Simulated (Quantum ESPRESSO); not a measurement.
# Band extrema and thermoelectric coefficients of NaGeI3 (invented, perovskite type), part 4 of 5

How do electrons and holes move in NaGeI3 (invented, perovskite type)? Find the band edges, their curvature and the transport coefficients against doping.

Quantum ESPRESSO 7.5; DFT PBE, scalar-relativistic, plane waves, GBRV ultrasoft pseudopotentials.

So far, gap on the ground-state mesh (eV): step 2 (a first look on a coarse mesh) 0.352; step 3 (relaxation) 0.447. The relaxed cell has a = 5.901 Å (conventional setting).

## (5) Band mesh and path

Transport needs the bands over the whole zone. They are solved at fixed density on 8×8×8 points, with empty bands.

Input file nscf.in:

```
&CONTROL
  verbosity = 'high'
  calculation = 'nscf'
  prefix      = 'x'
  outdir      = './tmp'
  pseudo_dir  = './pseudo'
/
&SYSTEM
  nbnd = 33
  ibrav       = 0
  nat         = 5
  ntyp        = 3
  ecutwfc     = 45.0
  ecutrho     = 270.0
  occupations = 'fixed'
/
&ELECTRONS
  diago_full_acc = .true.
  diago_thr_init = 1.0d-9
  conv_thr         = 1.0d-12
  mixing_beta      = 0.7
  electron_maxstep = 100
/
ATOMIC_SPECIES
 Na     22.9898  Na.upf
 Ge     72.6300  Ge.upf
 I     126.9045  I.upf
CELL_PARAMETERS angstrom
     5.901101330    0.000000000    0.000000000
     0.000000000    5.901101330    0.000000000
     0.000000000    0.000000000    5.901101330
ATOMIC_POSITIONS crystal
 Na     0.000000000   0.000000000   0.000000000
 Ge     0.500000000   0.500000000   0.500000000
 I      0.500000000   0.500000000   0.000000000
 I      0.500000000   0.000000000   0.500000000
 I      0.000000000   0.500000000   0.500000000
K_POINTS automatic
 8 8 8 0 0 0
```

Command:

```console
> OMP_NUM_THREADS=1 mpirun -n 4 pw.x -nk 4 -in nscf.in > nscf.out
```

Log:

```text
[banner, memory and clock lines left out]
Program PWSCF v.7.5

     Atomic positions and unit cell read from directory:
     ./tmp/x.save/

     Message from routine setup:
     using ibrav=0 with symmetry is DISCOURAGED, use correct ibrav instead

     G-vector sticks info

     bravais-lattice index     =            0
     lattice parameter (alat)  =      11.1515  a.u.
     unit-cell volume          =    1386.7425 (a.u.)^3
     number of atoms/cell      =            5
     number of atomic types    =            3
     number of electrons       =        44.00
     number of Kohn-Sham states=           33
     kinetic-energy cutoff     =      45.0000  Ry
     charge density cutoff     =     270.0000  Ry
     Exchange-correlation= SLA  PW   PBE  PBE
                           (   1   4   3   4   0   0   0)

     celldm(1)=  11.151465  celldm(2)=   0.000000  celldm(3)=   0.000000
     celldm(4)=   0.000000  celldm(5)=   0.000000  celldm(6)=   0.000000

     crystal axes: (cart. coord. in units of alat)
               a(1) = (   1.000000   0.000000   0.000000 )
               a(2) = (   0.000000   1.000000   0.000000 )
               a(3) = (   0.000000   0.000000   1.000000 )

     reciprocal axes: (cart. coord. in units 2 pi/alat)
               b(1) = (  1.000000  0.000000  0.000000 )
               b(2) = (  0.000000  1.000000  0.000000 )
               b(3) = (  0.000000  0.000000  1.000000 )

     PseudoPot. # 1 for Na read from file:
     ./pseudo/Na.upf
     Pseudo is Ultrasoft, Zval =  9.0
     Using radial grid of  819 points,  5 beta functions with:
                l(1) =   0
                l(2) =   0
                l(3) =   1
                l(4) =   1
                l(5) =   2
     Q(r) pseudized with  8 coefficients,  rinner =    1.250   1.250   1.250
                                                       1.250   1.250

     PseudoPot. # 2 for Ge read from file:
     ./pseudo/Ge.upf
     Pseudo is Ultrasoft + core correction, Zval = 14.0
     Using radial grid of  873 points,  6 beta functions with:
                l(1) =   0
                l(2) =   0
                l(3) =   1
                l(4) =   1
                l(5) =   2
                l(6) =   2
     Q(r) pseudized with  8 coefficients,  rinner =    1.400   1.400   1.400
                                                       1.400   1.400

     PseudoPot. # 3 for I  read from file:
     ./pseudo/I.upf
     Pseudo is Ultrasoft + core correction, Zval =  7.0
     Using radial grid of  893 points,  6 beta functions with:
                l(1) =   0
                l(2) =   0
                l(3) =   1
                l(4) =   1
                l(5) =   2
                l(6) =   2
     Q(r) pseudized with  8 coefficients,  rinner =    1.500   1.500   1.500
                                                       1.500   1.500

     atomic species   valence    mass     pseudopotential
     Na                9.00    22.98980     Na( 1.00)
     Ge               14.00    72.63000     Ge( 1.00)
     I                 7.00   126.90450     I ( 1.00)

     48 Sym. Ops., with inversion, found

   Cartesian axes

     site n.     atom                  positions (alat units)
         1        Na     tau(   1) = (   0.0000000   0.0000000   0.0000000  )
         2        Ge     tau(   2) = (   0.5000000   0.5000000   0.5000000  )
         3        I      tau(   3) = (   0.5000000   0.5000000   0.0000000  )
         4        I      tau(   4) = (   0.5000000   0.0000000   0.5000000  )
         5        I      tau(   5) = (   0.0000000   0.5000000   0.5000000  )

   Crystallographic axes

     site n.     atom                  positions (cryst. coord.)
         1        Na     tau(   1) = (  0.0000000  0.0000000  0.0000000  )
         2        Ge     tau(   2) = (  0.5000000  0.5000000  0.5000000  )
         3        I      tau(   3) = (  0.5000000  0.5000000  0.0000000  )
         4        I      tau(   4) = (  0.5000000  0.0000000  0.5000000  )
         5        I      tau(   5) = (  0.0000000  0.5000000  0.5000000  )

     number of k points=    35
                       cart. coord. in units 2pi/alat
        k(    1) = (   0.0000000   0.0000000   0.0000000), wk =   0.0039062
        k(    2) = (   0.0000000   0.0000000   0.1250000), wk =   0.0234375
        k(    3) = (   0.0000000   0.0000000   0.2500000), wk =   0.0234375
        k(    4) = (   0.0000000   0.0000000   0.3750000), wk =   0.0234375
        k(    5) = (   0.0000000   0.0000000  -0.5000000), wk =   0.0117188
        k(    6) = (   0.0000000   0.1250000   0.1250000), wk =   0.0468750
        [...]

                       cryst. coord.
        k(    1) = (   0.0000000   0.0000000   0.0000000), wk =   0.0039062
        k(    2) = (   0.0000000   0.0000000   0.1250000), wk =   0.0234375
        k(    3) = (   0.0000000   0.0000000   0.2500000), wk =   0.0234375
        k(    4) = (   0.0000000   0.0000000   0.3750000), wk =   0.0234375
        k(    5) = (   0.0000000   0.0000000  -0.5000000), wk =   0.0117188
        k(    6) = (   0.0000000   0.1250000   0.1250000), wk =   0.0468750
        [...]

     Dense  grid:   103959 G-vectors     FFT dimensions: (  60,  60,  60)

     Smooth grid:    56619 G-vectors     FFT dimensions: (  48,  48,  48)

     Dynamical RAM for                 wfc:       3.56 MB

     Dynamical RAM for     wfc (w. buffer):       3.56 MB

     Dynamical RAM for           str. fact:       4.76 MB

     Dynamical RAM for           local pot:       0.00 MB

     Dynamical RAM for          nlocal pot:       9.17 MB

     Dynamical RAM for                qrad:       3.96 MB

     Dynamical RAM for          rho,v,vnew:       9.70 MB

     Dynamical RAM for           G-vectors:       6.38 MB

     Dynamical RAM for          h,s,v(r/c):       0.20 MB

     Dynamical RAM for          <psi|beta>:       0.04 MB

     Dynamical RAM for                 psi:       7.12 MB

     Dynamical RAM for                hpsi:       7.12 MB

     Dynamical RAM for                spsi:       7.12 MB

     Dynamical RAM for      wfcinit/wfcrot:       7.14 MB

     Dynamical RAM for           addusdens:      76.14 MB

     Check: negative core charge=   -0.000002

     The potential is recalculated from file :
     ./tmp/x.save/charge-density

     Starting wfcs are   26 randomized atomic wfcs +    7 random wfcs

     Band Structure Calculation
     Davidson diagonalization with overlap

     Computing kpt #:     1  of     9 on this pool

     Computing kpt #:     2  of     9 on this pool

     Computing kpt #:     3  of     9 on this pool

     Computing kpt #:     4  of     9 on this pool

     Computing kpt #:     5  of     9 on this pool

     Computing kpt #:     6  of     9 on this pool

     Computing kpt #:     7  of     9 on this pool

     Computing kpt #:     8  of     9 on this pool

     Computing kpt #:     9  of     9 on this pool

     ethr =  1.00E-09,  avg # of iterations = 57.1

     End of band structure calculation

          k = 0.0000 0.0000 0.0000 (  7075 PWs)   bands (ev):

   -50.4767 -22.3747 -22.3747 -22.3747 -22.0444 -22.0444 -22.0355 -22.0355
   -22.0355 -10.0310  -8.9596  -8.9596  -3.7295  -1.5051  -1.5051  -1.5051
     1.3593   1.3593   1.3593   1.4765   1.4765   1.4765   4.5584   7.6871
     7.6871   7.6871   7.8526   7.8526   8.1996   8.1996   8.1996   9.8271
     9.8271

          k = 0.0000 0.0000 0.1250 (  7048 PWs)   bands (ev):

   -50.4767 -22.3746 -22.3746 -22.3746 -22.0444 -22.0444 -22.0355 -22.0355
   -22.0355 -10.0011  -8.9931  -8.9588  -3.9034  -1.4815  -1.4815  -1.1794
     1.3153   1.3153   1.3292   1.4279   1.4521   1.4521   4.7263   7.5184
     7.7294   7.7582   7.7582   7.8572   8.0299   8.3020   8.3020   9.6653
     9.6653

          k = 0.0000 0.0000 0.2500 (  7056 PWs)   bands (ev):

   -50.4767 -22.3747 -22.3746 -22.3746 -22.0444 -22.0444 -22.0355 -22.0355
   -22.0355  -9.9182  -9.0851  -8.9570  -4.2140  -1.4211  -1.4211  -0.4705
     1.1646   1.1646   1.2590   1.3772   1.4404   1.4404   5.1421   6.2432
     7.6354   7.8449   7.8825   7.8825   8.5053   8.5053   8.5234   9.5958
     9.5958

          k = 0.0000 0.0000 0.3750 (  7060 PWs)   bands (ev):

   -50.4767 -22.3747 -22.3746 -22.3746 -22.0444 -22.0443 -22.0355 -22.0355
   -22.0354  -9.8097  -9.2037  -8.9551  -4.4452  -1.3547  -1.3547   0.1504
     1.0007   1.0007   1.1920   1.4436   1.4436   1.5755   4.8272   5.8294
     7.1540   7.9880   8.0004   8.0004   8.4563   8.4563   9.1973  10.0474
    10.0720

     [... levels at further points cut ...]
          k =-0.5000-0.5000-0.5000 (  7088 PWs)   bands (ev):

   -50.4767 -22.3747 -22.3747 -22.3747 -22.0442 -22.0442 -22.0356 -22.0356
   -22.0356  -9.2502  -9.2502  -9.2502  -6.0764  -0.0764  -0.0764  -0.0764
     1.2022   1.2022   2.1276   2.1276   2.1276   3.1730   3.6204   3.6204
     3.6204   4.8562   9.2773   9.2773   9.2773   9.4006   9.4006   9.4006
    10.6597

     highest occupied, lowest unoccupied level (ev):     3.1730    3.6204

     XML data file, pseudopotentials, collected wavefunctions
```

It took 28 s on 4 MPI ranks of Arm Neoverse V2, shared host; peak memory 0.14 GiB; 1.9 min of CPU time.

Numbers from this step:

| Item | Value |
| --- | --- |
| gap on the band mesh | 0.4474 eV |

## (6) Bands along a path

The levels are followed along a path through the zone.

A path through the symmetry points, for the eye.

bands.in, as its differences from nscf.in of step 5:

```diff
@@ -2,3 +2,3 @@
   verbosity = 'high'
-  calculation = 'nscf'
+  calculation = 'bands'
   prefix      = 'x'
@@ -37,3 +37,12 @@
  I      0.000000000   0.500000000   0.500000000
-K_POINTS automatic
- 8 8 8 0 0 0
+K_POINTS crystal
+ 50
+   0.000000000  0.000000000  0.000000000 1
+   0.000000000  0.062500000  0.000000000 1
+   0.000000000  0.125000000  0.000000000 1
+   0.000000000  0.187500000  0.000000000 1
+   0.000000000  0.250000000  0.000000000 1
+   0.000000000  0.312500000  0.000000000 1
+   0.000000000  0.375000000  0.000000000 1
+   0.000000000  0.437500000  0.000000000 1
+      [... 42 more points cut here ...]
```

Command:

```console
> OMP_NUM_THREADS=1 mpirun -n 4 pw.x -nk 4 -in bands.in > bands.out
```

Log:

```text
[banner, memory and clock lines left out]
Program PWSCF v.7.5

     Atomic positions and unit cell read from directory:
     ./tmp/x.save/

     Message from routine setup:
     using ibrav=0 with symmetry is DISCOURAGED, use correct ibrav instead

     G-vector sticks info

     bravais-lattice index     =            0
     lattice parameter (alat)  =      11.1515  a.u.
     unit-cell volume          =    1386.7425 (a.u.)^3
     number of atoms/cell      =            5
     number of atomic types    =            3
     number of electrons       =        44.00
     number of Kohn-Sham states=           33
     kinetic-energy cutoff     =      45.0000  Ry
     charge density cutoff     =     270.0000  Ry
     Exchange-correlation= SLA  PW   PBE  PBE
                           (   1   4   3   4   0   0   0)

     celldm(1)=  11.151465  celldm(2)=   0.000000  celldm(3)=   0.000000
     celldm(4)=   0.000000  celldm(5)=   0.000000  celldm(6)=   0.000000

     crystal axes: (cart. coord. in units of alat)
               a(1) = (   1.000000   0.000000   0.000000 )
               a(2) = (   0.000000   1.000000   0.000000 )
               a(3) = (   0.000000   0.000000   1.000000 )

     reciprocal axes: (cart. coord. in units 2 pi/alat)
               b(1) = (  1.000000  0.000000  0.000000 )
               b(2) = (  0.000000  1.000000  0.000000 )
               b(3) = (  0.000000  0.000000  1.000000 )

     PseudoPot. # 1 for Na read from file:
     ./pseudo/Na.upf
     Pseudo is Ultrasoft, Zval =  9.0
     Using radial grid of  819 points,  5 beta functions with:
                l(1) =   0
                l(2) =   0
                l(3) =   1
                l(4) =   1
                l(5) =   2
     Q(r) pseudized with  8 coefficients,  rinner =    1.250   1.250   1.250
                                                       1.250   1.250

     PseudoPot. # 2 for Ge read from file:
     ./pseudo/Ge.upf
     Pseudo is Ultrasoft + core correction, Zval = 14.0
     Using radial grid of  873 points,  6 beta functions with:
                l(1) =   0
                l(2) =   0
                l(3) =   1
                l(4) =   1
                l(5) =   2
                l(6) =   2
     Q(r) pseudized with  8 coefficients,  rinner =    1.400   1.400   1.400
                                                       1.400   1.400

     PseudoPot. # 3 for I  read from file:
     ./pseudo/I.upf
     Pseudo is Ultrasoft + core correction, Zval =  7.0
     Using radial grid of  893 points,  6 beta functions with:
                l(1) =   0
                l(2) =   0
                l(3) =   1
                l(4) =   1
                l(5) =   2
                l(6) =   2
     Q(r) pseudized with  8 coefficients,  rinner =    1.500   1.500   1.500
                                                       1.500   1.500

     atomic species   valence    mass     pseudopotential
     Na                9.00    22.98980     Na( 1.00)
     Ge               14.00    72.63000     Ge( 1.00)
     I                 7.00   126.90450     I ( 1.00)

     48 Sym. Ops., with inversion, found

   Cartesian axes

     site n.     atom                  positions (alat units)
         1        Na     tau(   1) = (   0.0000000   0.0000000   0.0000000  )
         2        Ge     tau(   2) = (   0.5000000   0.5000000   0.5000000  )
         3        I      tau(   3) = (   0.5000000   0.5000000   0.0000000  )
         4        I      tau(   4) = (   0.5000000   0.0000000   0.5000000  )
         5        I      tau(   5) = (   0.0000000   0.5000000   0.5000000  )

   Crystallographic axes

     site n.     atom                  positions (cryst. coord.)
         1        Na     tau(   1) = (  0.0000000  0.0000000  0.0000000  )
         2        Ge     tau(   2) = (  0.5000000  0.5000000  0.5000000  )
         3        I      tau(   3) = (  0.5000000  0.5000000  0.0000000  )
         4        I      tau(   4) = (  0.5000000  0.0000000  0.5000000  )
         5        I      tau(   5) = (  0.0000000  0.5000000  0.5000000  )

     number of k points=    50
                       cart. coord. in units 2pi/alat
        k(    1) = (   0.0000000   0.0000000   0.0000000), wk =   0.0400000
        k(    2) = (   0.0000000   0.0625000   0.0000000), wk =   0.0400000
        k(    3) = (   0.0000000   0.1250000   0.0000000), wk =   0.0400000
        k(    4) = (   0.0000000   0.1875000   0.0000000), wk =   0.0400000
        k(    5) = (   0.0000000   0.2500000   0.0000000), wk =   0.0400000
        k(    6) = (   0.0000000   0.3125000   0.0000000), wk =   0.0400000
        [...]

                       cryst. coord.
        k(    1) = (   0.0000000   0.0000000   0.0000000), wk =   0.0400000
        k(    2) = (   0.0000000   0.0625000   0.0000000), wk =   0.0400000
        k(    3) = (   0.0000000   0.1250000   0.0000000), wk =   0.0400000
        k(    4) = (   0.0000000   0.1875000   0.0000000), wk =   0.0400000
        k(    5) = (   0.0000000   0.2500000   0.0000000), wk =   0.0400000
        k(    6) = (   0.0000000   0.3125000   0.0000000), wk =   0.0400000
        [...]

     Dense  grid:   103959 G-vectors     FFT dimensions: (  60,  60,  60)

     Smooth grid:    56619 G-vectors     FFT dimensions: (  48,  48,  48)

     Dynamical RAM for                 wfc:       3.56 MB

     Dynamical RAM for     wfc (w. buffer):       3.56 MB

     Dynamical RAM for           str. fact:       4.76 MB

     Dynamical RAM for           local pot:       0.00 MB

     Dynamical RAM for          nlocal pot:       9.17 MB

     Dynamical RAM for                qrad:       3.96 MB

     Dynamical RAM for          rho,v,vnew:       9.70 MB

     Dynamical RAM for           G-vectors:       6.38 MB

     Dynamical RAM for          h,s,v(r/c):       0.20 MB

     Dynamical RAM for          <psi|beta>:       0.04 MB

     Dynamical RAM for                 psi:       7.12 MB

     Dynamical RAM for                hpsi:       7.12 MB

     Dynamical RAM for                spsi:       7.12 MB

     Dynamical RAM for      wfcinit/wfcrot:       7.14 MB

     Dynamical RAM for           addusdens:      76.14 MB

     Check: negative core charge=   -0.000002

     The potential is recalculated from file :
     ./tmp/x.save/charge-density

     Starting wfcs are   26 randomized atomic wfcs +    7 random wfcs

     Band Structure Calculation
     Davidson diagonalization with overlap

     Computing kpt #:     1  of    13 on this pool

     Computing kpt #:     2  of    13 on this pool

     Computing kpt #:     3  of    13 on this pool

     Computing kpt #:     4  of    13 on this pool

     Computing kpt #:     5  of    13 on this pool

     Computing kpt #:     6  of    13 on this pool

     Computing kpt #:     7  of    13 on this pool

     Computing kpt #:     8  of    13 on this pool

     Computing kpt #:     9  of    13 on this pool

     Computing kpt #:    10  of    13 on this pool

     Computing kpt #:    11  of    13 on this pool

     Computing kpt #:    12  of    13 on this pool

     Computing kpt #:    13  of    13 on this pool

     ethr =  1.00E-09,  avg # of iterations = 55.5

     End of band structure calculation

          k = 0.0000 0.0000 0.0000 (  7075 PWs)   bands (ev):

   -50.4767 -22.3747 -22.3747 -22.3747 -22.0444 -22.0444 -22.0355 -22.0355
   -22.0355 -10.0310  -8.9596  -8.9596  -3.7295  -1.5051  -1.5051  -1.5051
     1.3593   1.3593   1.3593   1.4765   1.4765   1.4765   4.5584   7.6871
     7.6871   7.6871   7.8526   7.8526   8.1996   8.1996   8.1996   9.8271
     9.8271

          k = 0.0000 0.0625 0.0000 (  7083 PWs)   bands (ev):

   -50.4767 -22.3747 -22.3747 -22.3747 -22.0444 -22.0444 -22.0355 -22.0355
   -22.0355 -10.0234  -8.9681  -8.9594  -3.7787  -1.4990  -1.4990  -1.4172
     1.3500   1.3500   1.3515   1.4627   1.4680   1.4680   4.6019   7.6978
     7.7072   7.7072   7.8332   7.8976   8.0336   8.2253   8.2253   9.7768
     9.7768

          k = 0.0000 0.1250 0.0000 (  7048 PWs)   bands (ev):

   -50.4767 -22.3746 -22.3746 -22.3746 -22.0444 -22.0444 -22.0355 -22.0355
   -22.0355 -10.0011  -8.9931  -8.9588  -3.9034  -1.4815  -1.4815  -1.1794
     1.3153   1.3153   1.3292   1.4279   1.4521   1.4521   4.7263   7.5184
     7.7294   7.7582   7.7582   7.8572   8.0299   8.3020   8.3020   9.6653
     9.6653

          k = 0.0000 0.1875 0.0000 (  7044 PWs)   bands (ev):

   -50.4767 -22.3747 -22.3746 -22.3746 -22.0444 -22.0444 -22.0355 -22.0355
   -22.0355  -9.9652  -9.0331  -8.9580  -4.0599  -1.4544  -1.4544  -0.8453
     1.2499   1.2499   1.2966   1.3901   1.4427   1.4427   4.9156   6.9077
     7.7784   7.7798   7.8206   7.8206   8.2426   8.4144   8.4144   9.5739
     9.5739

     [... levels at further points cut ...]
          k = 0.5000 0.5000 0.0000 (  7120 PWs)   bands (ev):

   -50.4767 -22.3747 -22.3747 -22.3746 -22.0444 -22.0443 -22.0356 -22.0355
   -22.0355  -9.4066  -9.2591  -9.2591  -5.2746  -1.1323  -0.1607   0.7465
     0.7465   0.9659   0.9659   1.1892   2.1154   2.5501   4.0288   4.0288
     5.9985   7.4850   7.8776   8.0679   8.0679  10.2602  10.2602  10.3314
    10.3314

     XML data file, pseudopotentials, collected wavefunctions
```

Run time: 40 s. Hardware: 4 MPI ranks; peak memory 0.14 GiB; 2.7 min of CPU time.

Electronic bands along the path, in eV, zero at the Fermi or highest occupied level of the dense run; v1 is the highest filled band, c1 the lowest empty one:

```tsv
point	v4	v3	v2	v1	c1	c2	c3	c4
Γ	-1.81	-1.70	-1.70	-1.70	1.39	4.51	4.51	4.51
halfway	-1.91	-1.80	-1.73	-1.73	1.97	3.07	4.46	4.67
X	-2.01	-1.73	-1.73	-1.28	1.00	3.10	3.53	4.89
halfway	-1.97	-1.86	-1.43	-1.17	0.97	2.95	2.97	4.13
M	-2.21	-1.98	-1.06	-0.62	0.86	0.86	2.83	4.31
halfway	-1.94	-1.87	-1.75	-1.47	2.37	2.92	3.09	4.53
Γ	-1.81	-1.70	-1.70	-1.70	1.39	4.51	4.51	4.51
halfway	-2.10	-1.47	-1.47	-1.46	2.47	2.83	2.83	3.07
R	-1.04	-1.04	-1.04	0.00	0.45	0.45	0.45	1.68
halfway	-1.64	-1.46	-1.33	-1.12	0.87	2.47	2.76	2.98
X	-2.01	-1.73	-1.73	-1.28	1.00	3.10	3.53	4.89
jump to R	-1.04	-1.04	-1.04	0.00	0.45	0.45	0.45	1.68
halfway	-1.50	-1.50	-1.05	-0.55	0.70	0.70	2.11	2.81
M	-2.21	-1.98	-1.06	-0.62	0.86	0.86	2.83	4.31
```

The path shows a direct gap of 0.45 eV (valence top at R, conduction bottom at R).

[end of part 4 of 5]

[Launcher and loader lines and one remark on files are left out of these logs.]

[Logs are printed without paths, hosts, clocks, repeated set-up lines and the standing remarks that a program may print on its own settings, such as how far it seeks lower states.]

[Hosts, paths, dates, database ids (printed as entryN), source tags and the programs' standing remarks are cut or masked in the printed files.]
